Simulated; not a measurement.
# SeSO: complex band structure, part 2 of 2

Aim: relax a made-up compound, SeSO, and see how good a tunnel barrier it would be. It is built by putting Se for part of the O in the SO2 structure of space group Aea2, with the volume rescaled by atomic radii. The parent structure comes from the Materials Project.

r2SCAN DFT, plane waves, PAW files (the session's first sound run).

So far, gap on the k-mesh (eV): step 3 (the bulk crystal and its band edges, r2SCAN) 1.79; step 4 (complex bands, plane (001), k-mesh 4×8×6, r2SCAN) 1.75; step 5 (PBEsol, cutoff 420 eV) 1.43.

The structure was built from a prototype and need not be the compound's stable phase.

## Step 7: The same cell, other settings

This step: r2SCAN DFT, plane waves, PAW files; complex bands by layer matching along the plane's normal; changed: scf.occupations.method = "fermi_dirac", scf.occupations.width = 0.005.

This run repeats an earlier one, its twin (the complex run, plane (001)), with two settings changed (scf.occupations.method, scf.occupations.width; files written aside). It is meant to test how much rests on the smearing. Where the input is shown as a difference, that is against the step before, not the twin.

Input file input.yaml:

```yaml
crystal:
  lattice:
    - [8.839884395, 0.0, 0.0]
    - [0.0, 3.253017504, 0.0]
    - [0.0, -0.005806451, 4.523185402]
  atoms:
    - { symbol: S, position: [0.5794020768, 0.4118883684, 0.500769812] }
    - { symbol: S, position: [0.9205979232, 0.9118883684, 0.000769812] }
    - { symbol: Se, position: [0.3937823924, 0.9117985083, 0.4229981249] }
    - { symbol: O, position: [0.6258774559, 0.4123131233, 0.8122320631] }
    - { symbol: O, position: [0.8741225441, 0.9123131233, 0.3122320631] }
    - { symbol: Se, position: [0.1062176076, 0.4117985083, 0.9229981249] }
kpoints:
  mp_grid: { grid: [4, 8, 6] }
scf:
  occupations: { method: fermi_dirac, width: 0.005 }
hamiltonian:
  xc: r2scan
output:
  eigenvalues: true
  transmission:
    leads: [[0, 0]]
    kpoints: [[0.0, 0.0], [-0.5, 0.388]]
    e_range: [-1.0, 2.75]
    de: 0.07
```

Command:

```bash
> dft run input.yaml --threads 2 --pin off --max-ram 4096MiB --backend cpu --events-out ev --progress --plain --runs-dir out
```

Run time: 89 s. Hardware: 2 threads of Arm Neoverse V2, shared host; peak memory 1.2 GiB.

Numbers from this step:

```yaml
free_energy: -13901.7431 eV
fermi_energy: 4.610 eV
gap_on_the_k_mesh: 1.754 eV
level_to_which_the_leads_are_filled: 0 eV from the Fermi level
decay_constant_at_the_filling_level_zone_centre: 0.3690 Å⁻¹
decay_constant_at_the_filling_level_slowest_listed_point: 0.369 Å⁻¹
```

K parallel (0, 0); values up to 1.5 1/Å, a degenerate pair printed once or twice; energies at which all values exceed this have no row. Table of Im kz of the slowest decaying states by energy, zero at the Fermi level:

```
energy (eV)  decay 1 (Å⁻¹)  decay 2 (Å⁻¹)  decay 3 (Å⁻¹)  decay 4 (Å⁻¹)
      -1.00          0.286          0.547          0.734          0.789
      -0.86          0.200          0.314          0.542          0.761
      -0.72          0.286          0.333          0.535          0.731
      -0.58          0.346          0.347          0.527          0.703
      -0.44          0.357          0.391          0.519          0.678
      -0.23          0.366          0.439          0.508          0.643
      -0.09          0.369          0.459          0.502          0.623
      -0.02          0.369          0.465          0.500          0.614
       0.05          0.369          0.470          0.498          0.605
       0.19          0.366          0.473          0.495          0.589
       0.33          0.361          0.468          0.494          0.575
       0.47          0.352          0.454          0.494          0.561
       0.61          0.339          0.427          0.498          0.547
       0.75          0.320          0.385          0.506          0.532
       0.96          0.270          0.277          0.508          0.517
       1.10         0.0654          0.195          0.486          0.521
       1.24         0.0472          0.452          0.523          0.850
       1.38          0.234          0.388          0.523          0.847
       1.52          0.325          0.432          0.520          0.842
       1.66          0.386          0.460          0.516          0.834
       1.80          0.435          0.480          0.509          0.817
       1.94          0.479          0.495          0.500          0.790
       2.15          0.483          0.512          0.543          0.730
       2.29          0.469          0.520          0.584          0.679
       2.43          0.454          0.527          0.621          0.628
       2.57          0.438          0.525          0.533          0.587
       2.71          0.230          0.422          0.537          0.552
```

K parallel (-0.5, 0.388); values up to 1.5 1/Å, a degenerate pair printed once or twice; energies at which all values exceed this have no row. Table of Im kz of the slowest decaying states by energy, zero at the Fermi level:

```
energy (eV)  decay 1 (Å⁻¹)  decay 2 (Å⁻¹)  decay 3 (Å⁻¹)  decay 4 (Å⁻¹)
      -1.00         0.0498          0.364          0.482          0.482
      -0.86          0.210          0.402          0.490          0.490
      -0.72          0.282          0.431          0.496          0.496
      -0.58          0.332          0.454          0.501          0.501
      -0.44          0.371          0.472          0.506          0.506
      -0.23          0.414          0.494          0.510          0.510
      -0.09          0.437          0.506          0.512          0.512
      -0.02          0.448          0.511          0.513          0.513
       0.05          0.458          0.513          0.513          0.516
       0.19          0.477          0.513          0.513          0.525
       0.33          0.505          0.513          0.513          0.534
       0.47          0.486          0.496          0.511          0.512
       0.61          0.432          0.448          0.509          0.510
       0.75          0.278          0.482          0.506          0.507
       0.96          0.498          0.500          0.500          0.570
       1.10          0.494          0.495          0.503          0.566
       1.24          0.488          0.489          0.507          0.530
       1.38          0.481          0.482          0.487          0.488
       1.52          0.430          0.432          0.473          0.474
       1.66          0.349          0.350          0.465          0.466
       1.80         0.0667          0.311          0.313          0.458
       1.94          0.271          0.325          0.326          0.451
       2.15          0.313          0.314          0.318          0.444
       2.29          0.280          0.281          0.314          0.438
       2.43          0.209          0.210          0.275          0.432
       2.57          0.213          0.214          0.424          0.425
       2.71          0.336          0.336          0.414          0.415
```

The filling level or the zero moved, so the decay constant is read at -0.02 eV here and at +0.89 eV in the twin, and the two can't be compared directly.

## Step 8: Results

```
band gap                                         : 1.75 eV
least decay constant at mid-gap, normal to (001) : 0.369 Å⁻¹
least decay constant, PBEsol                     : 0.333 Å⁻¹
```

What this shows: With r2SCAN, the slowest decay at the wavevectors tried is κ = 0.369 Å⁻¹, normal to (001). Through such a film the transmission near mid-gap falls as exp(−2κd), a factor of ten every 3.1 Å. A free electron under a barrier of half the gap would need a mass of 0.59 mₑ to decay at this rate. With PBEsol the gap goes from 1.75 to 1.43 eV and the decay constant, over the first 2 listed wavevectors (which shift with the band edges), from 0.369 to 0.333 Å⁻¹. The compound is made up by substitution; its stability against other phases and against distortions of the cell's symmetry was not tested. r2SCAN still narrows gaps, if less than LDA and GGA do, so real decay constants are likely larger.

[Logs are printed without paths, hosts, clocks, repeated set-up lines and the standing remarks that a program may print on its own settings, such as how far it seeks lower states.]

[Hosts, paths, dates, database ids (printed as entryN), source tags and the programs' standing remarks are cut or masked in the printed files.]

[New means built here by substitution; the compound itself may be known and measured.]
